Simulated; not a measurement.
## NaBr (001) on BaMoO3(001): work function and capacitance

Wanted: Δφ, ε and EOT of NaBr (001) on BaMoO3(001).

Method: plane-wave DFT, PBE-D3(BJ), built-in PAW.

### 1. Set-up

The cell holds 15 atoms: 3 Ba, 9 O and 3 Mo. Its edges and angles: a = 4.221 Å, b = 4.221 Å, c = 27.751 Å, α = 90.0°, β = 90.0°, γ = 90.0°. Vacuum lies along c.

As a file:

```cif
data_structure
_symmetry_space_group_name_H-M 'P 1'
_symmetry_Int_Tables_number 1
_cell_length_a 4.2214
_cell_length_b 4.2214
_cell_length_c 27.7512
_cell_angle_alpha 90.000
_cell_angle_beta 90.000
_cell_angle_gamma 90.000
_cell_volume 494.54
loop_
_atom_site_label
_atom_site_type_symbol
_atom_site_fract_x
_atom_site_fract_y
_atom_site_fract_z
_atom_site_occupancy
Ba1 Ba 0.00000 0.00000 0.32431 1
O2 O 0.50000 0.50000 0.32431 1
Mo3 Mo 0.50000 0.50000 0.39459 1
O4 O 0.00000 0.50000 0.39459 1
O5 O 0.50000 0.00000 0.39459 1
Ba6 Ba 0.00000 0.00000 0.46486 1
O7 O 0.50000 0.50000 0.46486 1
Mo8 Mo 0.50000 0.50000 0.53514 1
O9 O 0.00000 0.50000 0.53514 1
O10 O 0.50000 0.00000 0.53514 1
Ba11 Ba 0.00000 0.00000 0.60541 1
O12 O 0.50000 0.50000 0.60541 1
Mo13 Mo 0.50000 0.50000 0.67569 1
O14 O 0.00000 0.50000 0.67569 1
O15 O 0.50000 0.00000 0.67569 1
```

### 2. The bare metal

The metal alone, strained to the film's lattice, gives the work function from which the change is counted. The dipole correction removes the false field that a one-sided slab makes across the periodic vacuum, so each face gets a flat vacuum level of its own.

input.yaml

```yaml
crystal:
  lattice:
    - [4.22142748, 0.0, 0.0]
    - [0.0, 4.22142748, 0.0]
    - [0.0, 0.0, 27.7512210047]
  atoms:
    - { symbol: Ba, position: [0.0, 0.0, 0.3243100546] }
    - { symbol: O, position: [0.5, 0.5, 0.3243100546] }
    - { symbol: Mo, position: [0.5, 0.5, 0.3945860328] }
    - { symbol: O, position: [0.0, 0.5, 0.3945860328] }
    - { symbol: O, position: [0.5, 0.0, 0.3945860328] }
    - { symbol: Ba, position: [0.0, 0.0, 0.4648620109] }
    - { symbol: O, position: [0.5, 0.5, 0.4648620109] }
    - { symbol: Mo, position: [0.5, 0.5, 0.5351379891] }
    - { symbol: O, position: [0.0, 0.5, 0.5351379891] }
    - { symbol: O, position: [0.5, 0.0, 0.5351379891] }
    - { symbol: Ba, position: [0.0, 0.0, 0.6054139672] }
    - { symbol: O, position: [0.5, 0.5, 0.6054139672] }
    - { symbol: Mo, position: [0.5, 0.5, 0.6756899454] }
    - { symbol: O, position: [0.0, 0.5, 0.6756899454] }
    - { symbol: O, position: [0.5, 0.0, 0.6756899454] }
kpoints:
  mp_grid: { grid: [8, 8, 1] }
hamiltonian:
  xc: pbe
  dispersion: d3bj
scf:
  occupations: { method: fermi_dirac, width: 0.1 }
  convergence: { dr2_threshold: 1.0e-09 }
efield:
  axis: 3
  dipole_correction: true
  ramp_position: 0.97
  ramp_width: 0.06
relax:
  f_tol: 0.01
  max_steps: 90
  constraints: [{ sites: [0, 1, 2, 3, 4, 5, 6] }]
output:
  write_potential: true
  write_density: true
  volumetric_format: npy
```

Launch:

```sh
dft run input.yaml --threads 4 --pin off --max-ram 12288MiB --backend cpu --events-out ev --progress --plain --runs-dir out
```

Numbers of over 12 decimals in the logs are rounded to 6 here.

The log of the run:

```text
Engine: dft, aarch64-unknown-linux-gnu
Pseudopotentials: kind: paw
Pseudopotential: Ba, paw, valence charge 10, recommended cutoff 420 eV (normal), Ba.paw
Pseudopotential: O, paw, valence charge 6, recommended cutoff 420 eV (normal), O.paw
Pseudopotential: Mo, paw, valence charge 14, recommended cutoff 420 eV (normal), Mo.paw
Functional definition: PBE
  parameter kappa = 0.804
  parameter beta = 0.066725
  exchange = pbe_x(kappa = kappa, mu = beta*pi^2/3)
  correlation = pbe_c(beta = beta)
Crystal: 15 atoms, lattice volume = 494.539 Å³
Basis set: ecut = 420 eV, 9521 PW (Γ), exchange–correlation on 60×60×384 points (8 copies of the dense FFT grid, shifted against one another)
Bands: 78, of which v1, the nominal top of the filled ones, is band 63 counted from 1 (62 counted from 0)
Symmetry: 8 space group operations
Space group: P4mm (ITA 99), of the structure as read, at distance tolerance 7.9e-5 Å
k-points: 15 of 64
Non-local potential: Ba, projectors of the file, l = 0: 3, l = 1: 2, l = 2: 2, l = 3: 2
Non-local potential: O, projectors of the file, l = 0: 2, l = 1: 2, l = 2: 1
Non-local potential: Mo, projectors of the file, l = 0: 3, l = 1: 2, l = 2: 2, l = 3: 1
PAW form: soft (Blöchl's): semilocal exchange-correlation on the pseudo side does not see the compensation charge
PAW one-centre angular grid: Ba, 194 points (default); XC on 64 Gauss nodes
PAW one-centre angular grid: O, 110 points (default); XC on 64 Gauss nodes
PAW one-centre angular grid: Mo, 590 points (default); XC on 64 Gauss nodes
Initial density: superposition of atomic densities (neutral atoms: chi_scale 0, normalization atom), corrected by the library's trained network
Initial wavefunctions: pseudopotential atomic-orbital guess
Functional: x = pbe(κ = 0.804, μ = 0.219515), c = pbe(β = 0.066725)
SCF iter   1: F=—  HF=-37836.890352 eV  |F-HF|=—  |Δ(HF+E_count)|=         —  Δρ=4.88e-3  dr2=9.66e-1  ethr=1.77e-3  p=-0.155 e·Å  D=-5.65e-2 V/Å  ΔV_dip=1.57 eV  dr2_dipole=4.39e-1  V_vac-E_F(+/−)=3.19/1.62 eV  ⟨swp⟩=12.5  Hψ=6448  notcnv=0
efield: sawtooth ramp at fractional position 0.9700 (set: `efield.ramp_position`, or a place that a band, a saddle search or an elastic batch's reference lends), width 0.0600; the density the first Hamiltonian is built on has a dipole p = -0.155 e·Å; the dipole correction subtracts the counter field D = -5.65e-2 V/Å, which shifts the + side's vacuum level by +1.57 eV against the − side's; the planar-averaged density in the ramp window peaks in size at 1.9e-5 e/Å³
preconditioner: auto → LDOS  [metal: Δε(μ)=0.062 eV  Ē_g=10.538 eV  σ=0.100 eV  W_gap=0.15  n_scr=90 (ndim 8)  ℏωp=16.4 eV  f_vac=0.537  D(μ)=7.40/eV (n_scr^D=42)  β→1.0]
SCF iter   2: F=—  HF=-37836.877609 eV  |F-HF|=—  |Δ(HF+E_count)|=   1.27e-2  Δρ=2.17e-3  dr2=2.75e-2  ethr=7.66e-4  p=-0.187 e·Å  D=-6.86e-2 V/Å  ΔV_dip=1.90 eV  dr2_dipole=8.43e-3  V_vac-E_F(+/−)=3.54/1.64 eV  ⟨swp⟩=2.4  Hψ=1478  notcnv=0  defer=9
SCF iter   3: F=—  HF=-37836.876269 eV  |F-HF|=—  |Δ(HF+E_count)|=   1.34e-3  Δρ=8.43e-4  dr2=4.93e-3  ethr=2.18e-5  p=-0.177 e·Å  D=-6.47e-2 V/Å  ΔV_dip=1.80 eV  dr2_dipole=4.49e-4  V_vac-E_F(+/−)=3.46/1.67 eV  ⟨swp⟩=2.1  Hψ=2265  notcnv=0  defer=9
SCF iter   4: F=—  HF=-37836.876133 eV  |F-HF|=—  |Δ(HF+E_count)|=   1.37e-4  Δρ=2.72e-4  dr2=5.00e-4  ethr=3.91e-6  p=-0.177 e·Å  D=-6.49e-2 V/Å  ΔV_dip=1.80 eV  dr2_dipole=4.70e-5  V_vac-E_F(+/−)=3.48/1.68 eV  ⟨swp⟩=2.1  Hψ=2060  notcnv=0  defer=9
SCF iter   5: F=—  HF=-37836.876201 eV  |F-HF|=—  |Δ(HF+E_count)|=   6.81e-5  Δρ=6.53e-5  dr2=1.68e-4  ethr=3.97e-7  p=-0.177 e·Å  D=-6.48e-2 V/Å  ΔV_dip=1.80 eV  dr2_dipole=1.13e-4  V_vac-E_F(+/−)=3.48/1.69 eV  ⟨swp⟩=2.1  Hψ=2132  notcnv=0  defer=9
SCF iter   6: F=—  HF=-37836.876268 eV  |F-HF|=—  |Δ(HF+E_count)|=   6.78e-5  Δρ=4.26e-5  dr2=1.20e-4  ethr=1.33e-7  p=-0.175 e·Å  D=-6.42e-2 V/Å  ΔV_dip=1.78 eV  dr2_dipole=1.08e-4  V_vac-E_F(+/−)=3.49/1.70 eV  ⟨swp⟩=2.2  Hψ=1320  notcnv=0  defer=9
SCF iter   7: F=—  HF=-37836.876288 eV  |F-HF|=—  |Δ(HF+E_count)|=   1.91e-5  Δρ=3.62e-5  dr2=1.98e-5  ethr=9.49e-8  p=-0.173 e·Å  D=-6.32e-2 V/Å  ΔV_dip=1.75 eV  dr2_dipole=1.52e-6  V_vac-E_F(+/−)=3.49/1.73 eV  ⟨swp⟩=2.5  Hψ=1297  notcnv=0  defer=9
SCF iter   8: F=—  HF=-37836.876567 eV  |F-HF|=—  |Δ(HF+E_count)|=   2.79e-4  Δρ=1.66e-5  dr2=3.58e-6  ethr=1.57e-8  p=-0.172 e·Å  D=-6.31e-2 V/Å  ΔV_dip=1.75 eV  dr2_dipole=8.02e-7  V_vac-E_F(+/−)=3.49/1.74 eV  ⟨swp⟩=2.1  Hψ=2119  notcnv=0  defer=9
SCF iter   9: F=—  HF=-37836.876671 eV  |F-HF|=—  |Δ(HF+E_count)|=   1.04e-4  Δρ=6.23e-6  dr2=6.64e-7  ethr=2.84e-9  p=-0.172 e·Å  D=-6.30e-2 V/Å  ΔV_dip=1.75 eV  dr2_dipole=3.98e-8  V_vac-E_F(+/−)=3.49/1.74 eV  ⟨swp⟩=2.5  Hψ=1743  notcnv=0  defer=6
SCF iter  10: F=—  HF=-37836.876671 eV  |F-HF|=—  |Δ(HF+E_count)|=   4.99e-7  Δρ=3.74e-6  dr2=1.65e-7  ethr=5.27e-10  p=-0.172 e·Å  D=-6.30e-2 V/Å  ΔV_dip=1.75 eV  dr2_dipole=3.39e-8  V_vac-E_F(+/−)=3.49/1.74 eV  ⟨swp⟩=2.6  Hψ=2083  notcnv=0  defer=6
SCF iter  11: F=—  HF=-37836.876671 eV  |F-HF|=—  |Δ(HF+E_count)|=   6.38e-8  Δρ=1.64e-6  dr2=3.61e-8  ethr=1.31e-10  p=-0.172 e·Å  D=-6.30e-2 V/Å  ΔV_dip=1.75 eV  dr2_dipole=9.59e-10  V_vac-E_F(+/−)=3.49/1.74 eV  ⟨swp⟩=2.5  Hψ=1626  notcnv=0  defer=6
SCF iter  12: F=—  HF=-37836.876671 eV  |F-HF|=—  |Δ(HF+E_count)|=   4.24e-8  Δρ=9.30e-7  dr2=1.50e-8  ethr=2.86e-11  p=-0.172 e·Å  D=-6.29e-2 V/Å  ΔV_dip=1.75 eV  dr2_dipole=4.41e-9  V_vac-E_F(+/−)=3.49/1.74 eV  ⟨swp⟩=2.7  Hψ=1833  notcnv=0  defer=6
SCF iter  13: F=—  HF=-37836.876671 eV  |F-HF|=—  |Δ(HF+E_count)|=   3.81e-9  Δρ=3.77e-7  dr2=1.11e-9  ethr=1.19e-11  p=-0.172 e·Å  D=-6.29e-2 V/Å  ΔV_dip=1.75 eV  dr2_dipole=1.43e-11  V_vac-E_F(+/−)=3.49/1.74 eV  ⟨swp⟩=2.6  Hψ=1648  notcnv=0  defer=6
SCF iter  14: F=-37836.876671 eV  HF=-37836.876671 eV  |F-HF|=1.60e-10  |Δ(HF+E_count)|=  1.16e-10  Δρ=1.81e-7  dr2=1.55e-10  ethr=1.00e-12  p=-0.172 e·Å  D=-6.29e-2 V/Å  ΔV_dip=1.75 eV  dr2_dipole=8.55e-12  V_vac-E_F(+/−)=3.49/1.74 eV  ⟨swp⟩=8.1  Hψ=7760  notcnv=0
WARN: efield: at this solve's end the planar-averaged density reaches 2.62e-5 e/Å³ inside the ramp window [0.9340, 0.0660] (bound 1e-5 e/Å³); the window's nearer edge stands 7.17 Å from this solve's nearest atom along the axis. Its work functions, free energy, forces, stress, dipole, levels and responses can be off, and this figure does not tell by how much. A short vacuum, a low `basis.ecutwfc` or `basis.ecutrho_ratio` and negative occupations (`scf.occupations.method`) can put density there. See the manual's quickstart, § The vacuum guard
[...]
SCF iter   1: F=—  HF=-37836.986915 eV  |F-HF|=—  |Δ(HF+E_count)|=         —  Δρ=4.66e-5  dr2=1.25e-5  ethr=3.10e-7  p=-0.179 e·Å  D=-6.54e-2 V/Å  ΔV_dip=1.82 eV  dr2_dipole=1.75e-6  V_vac-E_F(+/−)=3.57/1.75 eV  ⟨swp⟩=2.3  Hψ=2126  notcnv=0  defer=7
efield: sawtooth ramp at fractional position 0.9700 (set: `efield.ramp_position`, or a place that a band, a saddle search or an elastic batch's reference lends), width 0.0600; the density the first Hamiltonian is built on has a dipole p = -0.179 e·Å; the dipole correction subtracts the counter field D = -6.54e-2 V/Å, which shifts the + side's vacuum level by +1.82 eV against the − side's; the planar-averaged density in the ramp window peaks in size at 2.6e-5 e/Å³
preconditioner: auto → LDOS  [metal: Δε(μ)=0.029 eV  Ē_g=10.597 eV  σ=0.100 eV  W_gap=0.07  n_scr=90 (ndim 8)  ℏωp=16.4 eV  f_vac=0.538  D(μ)=8.19/eV (n_scr^D=42)  β→1.0]
SCF iter   2: F=—  HF=-37836.987237 eV  |F-HF|=—  |Δ(HF+E_count)|=   3.22e-4  Δρ=2.33e-5  dr2=4.56e-6  ethr=9.91e-9  p=-0.179 e·Å  D=-6.54e-2 V/Å  ΔV_dip=1.81 eV  dr2_dipole=5.88e-7  V_vac-E_F(+/−)=3.56/1.75 eV  ⟨swp⟩=2.1  Hψ=2344  notcnv=0  defer=7
SCF iter   3: F=—  HF=-37836.987343 eV  |F-HF|=—  |Δ(HF+E_count)|=   1.05e-4  Δρ=7.59e-6  dr2=5.28e-7  ethr=3.62e-9  p=-0.179 e·Å  D=-6.54e-2 V/Å  ΔV_dip=1.81 eV  dr2_dipole=4.95e-8  V_vac-E_F(+/−)=3.56/1.75 eV  ⟨swp⟩=2.0  Hψ=2083  notcnv=0  defer=7
SCF iter   4: F=—  HF=-37836.987343 eV  |F-HF|=—  |Δ(HF+E_count)|=   1.64e-7  Δρ=3.22e-6  dr2=9.20e-8  ethr=4.19e-10  p=-0.179 e·Å  D=-6.54e-2 V/Å  ΔV_dip=1.81 eV  dr2_dipole=1.32e-8  V_vac-E_F(+/−)=3.56/1.75 eV  ⟨swp⟩=2.0  Hψ=2126  notcnv=0  defer=7
SCF iter   5: F=—  HF=-37836.987343 eV  |F-HF|=—  |Δ(HF+E_count)|=   5.87e-8  Δρ=1.09e-6  dr2=1.07e-8  ethr=7.30e-11  p=-0.179 e·Å  D=-6.54e-2 V/Å  ΔV_dip=1.81 eV  dr2_dipole=5.70e-10  V_vac-E_F(+/−)=3.56/1.75 eV  ⟨swp⟩=2.0  Hψ=1600  notcnv=0  defer=7
SCF iter   6: F=—  HF=-37836.987343 eV  |F-HF|=—  |Δ(HF+E_count)|=   1.09e-8  Δρ=4.76e-7  dr2=2.09e-9  ethr=8.50e-12  p=-0.179 e·Å  D=-6.54e-2 V/Å  ΔV_dip=1.81 eV  dr2_dipole=1.12e-11  V_vac-E_F(+/−)=3.56/1.75 eV  ⟨swp⟩=2.0  Hψ=1928  notcnv=0  defer=7
SCF iter   7: F=-37836.987343 eV  HF=-37836.987343 eV  |F-HF|=9.46e-11  |Δ(HF+E_count)|=  8.88e-10  Δρ=1.60e-7  dr2=2.10e-10  ethr=1.00e-12  p=-0.179 e·Å  D=-6.54e-2 V/Å  ΔV_dip=1.81 eV  dr2_dipole=4.06e-11  V_vac-E_F(+/−)=3.56/1.75 eV  ⟨swp⟩=7.9  Hψ=7613  notcnv=0
WARN: efield: at this solve's end the planar-averaged density reaches 2.61e-5 e/Å³ inside the ramp window [0.9340, 0.0660] (bound 1e-5 e/Å³); the window's nearer edge stands 7.15 Å from this solve's nearest atom along the axis. Its work functions, free energy, forces, stress, dipole, levels and responses can be off, and this figure does not tell by how much. A short vacuum, a low `basis.ecutwfc` or `basis.ecutrho_ratio` and negative occupations (`scf.occupations.method`) can put density there. See the manual's quickstart, § The vacuum guard
SCF 5 converged in 7 iterations: F = -37836.987343 eV  dr2 = 2.10e-10
relax step   5: F+E_penalty+E_count = -37836.98734276 eV  Δ(F+E_penalty+E_count) = -1.029e-5 eV  max|allowed force component| = 8.967e-4 eV/Å  Δτ_max = 0.0009 Å  (7 SCF iters, accepted)
NSCF: frozen V_eff on 15 k-points
the band table was solved once a step of the walk had ended and its energy, with any forces and stress, was formed, with the checks that follow a solve (5589 applications of the Hamiltonian). They found nothing against the state; the energy, forces and stress were not computed again (output.eigenvalues in the input reference)
WARN: The output density's exchange-correlation potential varies sharply where the density is thin. Do not read a vacuum level from v_tot or v_xc, or from such a field of the output density. On a cell that repeats whose density bears no net charge and no dipole along the vacuum's axis use v_es (v_loc + v_h of the components); under efield.dipole_correction with no amplitude use v_es + v_field, which holds any externa [...]
SCF converged after 7 iterations
Free energy (F): -37836.987343 eV
Harris-Foulkes:  -37836.987343 eV  (|F-HF|=9.46e-11)
Internal energy: -37836.718123 eV  (E = F + TS)
E sigma→0 (E₀):  -37836.852733 eV
Entropy (-TS):   -0.269219 eV (-17.948 meV/atom)
Fermi energy:    4.116478 eV
Dipole field:    D = -0.065406 V/Å  (p = -0.178754 e·Å, saw-weighted, corrected)
Work function:   Φ+ = 3.5649 eV   Φ− = 1.7494 eV
Levels:          The Fermi level and band energies are counted from a zero that moves with the ramp; work functions are not
Vacuum region:   at the solve's end the planar-averaged density reaches 2.61e-5 e/Å³ inside the ramp window [0.9340, 0.0660] (bound 1e-5 e/Å³)
--- Per-component energies (eV) ---
  E_band       = -1533.480741
  E_kinetic    = 3383.723204
  E_local      = -133613.198667  (includes V_loc(G=0)·N_el)
  E_nonlocal   = 1027.148806
  E_hartree    = 65227.607055
  E_xc         = -1714.659506
  E_vxc        = -1935.623367  (∫ρ·V_xc dr)
  E_paw        = -26698.268887  (= ΣΔE_a)
  E_vpaw       = -852.744005  (= ΣTr[D̂ρ^β])
  E_aug_tail   = 0.021890  (compensation charges beyond the density's cutoff)
  E_efield     = 0.005846  (sawtooth field / dipole correction)
  E_vefield    = 1.980701  (∫n·V_field dr)
  E_ewald      = 54553.869858
  E_disp       = -2.967722  (pairwise vdW)
  E_smearing   = -0.269219  (= −TS)
  E_closure    = -0.000000  (closes the sum)
  Σ components = -37836.987343   (vs F -37836.987343, Δ=0.00e0)
--- Forces (eV/Å), atoms counted from 1 ---
  atom   1  Ba     0.00000000     0.00000000     0.82936546
  atom   2  O      0.00000000     0.00000000    -0.42505414
  atom   3  Mo    -0.00000000     0.00000000    -0.52837653
  atom   4  O     -0.00000000     0.00000000    -0.22976079
  atom   5  O     -0.00000000     0.00000000    -0.22976079
  atom   6  Ba    -0.00000000     0.00000000     0.33593667
  atom   7  O      0.00000000     0.00000000     0.24680507
  atom   8  Mo     0.00000000     0.00000000    -0.00003743
  atom   9  O      0.00000000     0.00000000     0.00034936
  atom  10  O      0.00000000     0.00000000     0.00034936
  atom  11  Ba    -0.00000000     0.00000000    -0.00089671
  atom  12  O     -0.00000000     0.00000000    -0.00082379
  atom  13  Mo    -0.00000000     0.00000000     0.00051789
  atom  14  O      0.00000000     0.00000000     0.00073854
  atom  15  O     -0.00000000     0.00000000     0.00073854
  max |Σ_I F_I| component: 9.07e-5 eV/Å
--- Band table (eV; the first three rows and the last of 15) ---
  k-point 0: bands = [... 59 lower, 1.1662, 2.3729, 2.5534, 2.8132, 2.8447, 2.8447, 3.9355, 3.9355, ... 11 higher]
  k-point 1: bands = [... 59 lower, 0.9870, 2.7313, 2.8546, 2.9213, 3.0978, 3.1954, 3.9431, 3.9823, ... 11 higher]
  k-point 2: bands = [... 59 lower, 0.8871, 2.8672, 3.4769, 3.6360, 3.6962, 3.9134, 3.9703, 4.2451, ... 11 higher]
  k-point 14: bands = [... 59 lower, 1.7329, 4.6318, 4.6318, 5.0809, 5.0809, 5.0870, 5.3116, 5.5702, ... 11 higher]
--- Relaxed structure (5 steps of the walk, 5 accepted, 0 SCFs on fresh bases) ---
  F+E_penalty+E_count = -37836.98734276 eV   max|allowed force component| = 8.967e-4 eV/Å
  atoms:
    - { symbol: Ba, position: [0.0, 0.0, 0.324310] }
    - { symbol: O, position: [0.5, 0.5, 0.324310] }
    - { symbol: Mo, position: [0.5, 0.5, 0.3945860328] }
    - { symbol: O, position: [0.0, 0.5, 0.3945860328] }
    - { symbol: O, position: [0.5, 0.0, 0.3945860328] }
    - { symbol: Ba, position: [0.0, 0.0, 0.4648620109] }
    - { symbol: O, position: [0.5, 0.5, 0.4648620109] }
    - { symbol: Mo, position: [0.5, 0.5, 0.535022] }
    - { symbol: O, position: [0, 0.5, 0.534999] }
    - { symbol: O, position: [0.5, 0.0, 0.534999] }
    - { symbol: Ba, position: [0, 0.0, 0.610565] }
    - { symbol: O, position: [0.5, 0.5, 0.605807] }
    - { symbol: Mo, position: [0.5, 0.5, 0.673835] }
    - { symbol: O, position: [0, 0.5, 0.676193] }
    - { symbol: O, position: [0.5, 0.0, 0.676193] }
```

The job ended after 89 s (4 threads of Arm Neoverse V1, shared host; peak memory 1.3 GiB).

This run has no spin polarisation, although Mo can carry a moment.

Step by step:

| step | energy less that of the first step (eV) | largest force component (eV/Å) |
| --- | --- | --- |
| 1 | 0.0000 | 1.8432 |
| 2 | -0.0851 | 0.5972 |
| 3 | -0.1105 | 0.0698 |
| 4 | -0.1107 | 0.0240 |
| 5 | -0.1107 | 0.0009 |

The run keeps the 8 symmetry operations that it works with, so distortions that break them were not tested.

The atoms that moved most (Å):

| atom | dx | dy | dz | length |
| --- | --- | --- | --- | --- |
| Ba11 | 0.000 | 0.000 | 0.143 | 0.143 |
| Mo13 | 0.000 | 0.000 | -0.051 | 0.051 |
| O15 | 0.000 | 0.000 | 0.014 | 0.014 |
| O14 | 0.000 | 0.000 | 0.014 | 0.014 |
| O12 | 0.000 | 0.000 | 0.011 | 0.011 |

This step gave:

| Item | Value |
| --- | --- |
| energy at zero smearing | -37836.8527 eV |
| work function, upper face | 3.565 eV |
| work function, lower face | 1.749 eV |
| dipole along the normal | -0.1788 e·Å |
| step between the vacuum levels | 1.815 eV |

Running mean over 3.9 and then 2.985 Å of the planar mean; the ramp of the sawtooth is left out. The electron's electrostatic potential energy less the Fermi level by z:

z (Å), electron's electrostatic potential energy less the Fermi level (eV) and a bar from the least value:
```
        4       1.64 #########################
        5       1.43 ########################
        6       0.56 ######################
        7      -1.04 ##################
        8      -3.34 ############
        9      -5.68 ######
       10      -7.28 ##
       11      -7.99 
       12      -7.97 
       13      -7.85 
       14      -7.69 #
       15      -7.63 #
       16      -7.65 #
       17      -7.49 #
       18      -6.34 ####
       19      -4.28 ##########
       20      -1.28 #################
       21       1.31 ########################
       22       3.02 #############################
       23       3.54 ##############################
       24       3.56 ##############################
```

The relaxation took 5 steps and lowered the energy by 0.11 eV; the largest force on the free atoms ends at 9.0e-4 eV/Å.

The work function of the upper face is 3.56 eV.

(Part 1 of 5 ends here.)

[Logs are printed without paths, hosts, clocks, repeated set-up lines and the standing remarks that a program may print on its own settings, such as how far it seeks lower states.]

[Hosts, paths, dates, database ids (printed as entryN), source tags and the programs' standing remarks are cut or masked in the printed files.]

[Maps of the electrostatic potential energy from the program leave out the sawtooth potential of an applied field or a dipole correction, so their vacuum need not be flat; planar profiles and work functions include it.]
